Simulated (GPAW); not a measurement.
# Fe chain with one Au atom in line: current against bias, fitted and tested on a withheld row

System: Fe chain with one Au atom in line, 10 Fe and 1 Au in the cell. Cell as run: a = 9.000, b = 9.000, c = 25.072 Å, angles 90.0, 90.0, 90.0°, 11 atoms. From the study “A Fe chain with one Au atom in line: converging a transmission”.

Method: GPAW LCAO, PAW setups; Landauer transmission from Green's functions with principal layers (ASE), zero bias; GPAW LCAO, PAW setups; Landauer transmission from Green's functions with principal layers (ASE), zero bias (GPAW 26.7.0). Settings shared by all rows: szp(dzp) basis, LDA, grid spacing 0.18 Å, smearing width 0.1 eV, energies (-2, 2, 0.05) eV, broadening 0.0001 eV, 1×1×3 SCF mesh, 17 k-points along the leads, period 6.78 Å, temperature 200 K, collinear spin, starting moments 3 3 3 3 3 0 3 3 3 3 3 μB. The geometry was built from estimated bond lengths and not relaxed, so the numbers describe this model structure. Spin-orbit coupling is left out, which matters for the heavy atoms here. The currents use the zero-bias T(E) throughout, which holds only while the bias is small against the distance to the nearest feature. One magnetic start was tried; another order may lie lower.

Current through one cell, from the zero-bias transmission. not self-consistent under bias; the bias window is split evenly.

Computed values, one withheld:

| bias (V) | current (μA) |
| --- | --- |
| 0.1 | 11.1 |
| 0.2 | 22.1 |
| 0.5 | ? |
| 1 | 105.3 |
| 1.5 | 151.7 |
| 2 | 195.1 |

**Question.** What current should the row at bias = 0.5 V hold? Fit a suitable law to the other rows.

**Law.** With a transmission fixed at zero bias and a window split evenly, the current is odd in the bias: the first term is the conductance and the next ones follow the change of the transmission across the window. In symbols, I = c1 V + c3 V³ + c5 V⁵, with current in μA.

**Fit.** Least squares on 5 rows gives c1 = 109.904, c3 = -4.975 and c5 = 0.47186.

| bias (V) | computed | fit | computed − fit |
| --- | --- | --- | --- |
| 0.1 | 11.1 | 10.99 | 0.11 |
| 0.2 | 22.1 | 21.94 | 0.16 |
| 1 | 105.3 | 105.40 | -0.10 |
| 1.5 | 151.7 | 151.65 | 0.05 |
| 2 | 195.1 | 195.11 | -0.01 |

In this fit the linear term is a conductance of 1.42 G₀ (G₀ = 77.48 μS).

**Prediction.** At bias = 0.5 V the law predicts 54.34 μA. The computed value is 54.8 μA, 0.46 above the prediction (0.8 % of it). The row lies between fitted rows, so this is an interpolation. The miss is 4.5 times the rms residual of the fit, 0.10.

The run (GPAW, transmission, LDA, LCAO, spin-polarised, Fe10Au, 11 atoms, k-mesh 1×1×3, basis szp(dzp), transverse mesh 1×1) took 54 s on 2 threads of Arm Neoverse V2, shared host.

[Hosts, paths, dates, database ids (printed as entryN), source tags and the programs' standing remarks are cut or masked in the printed files.]
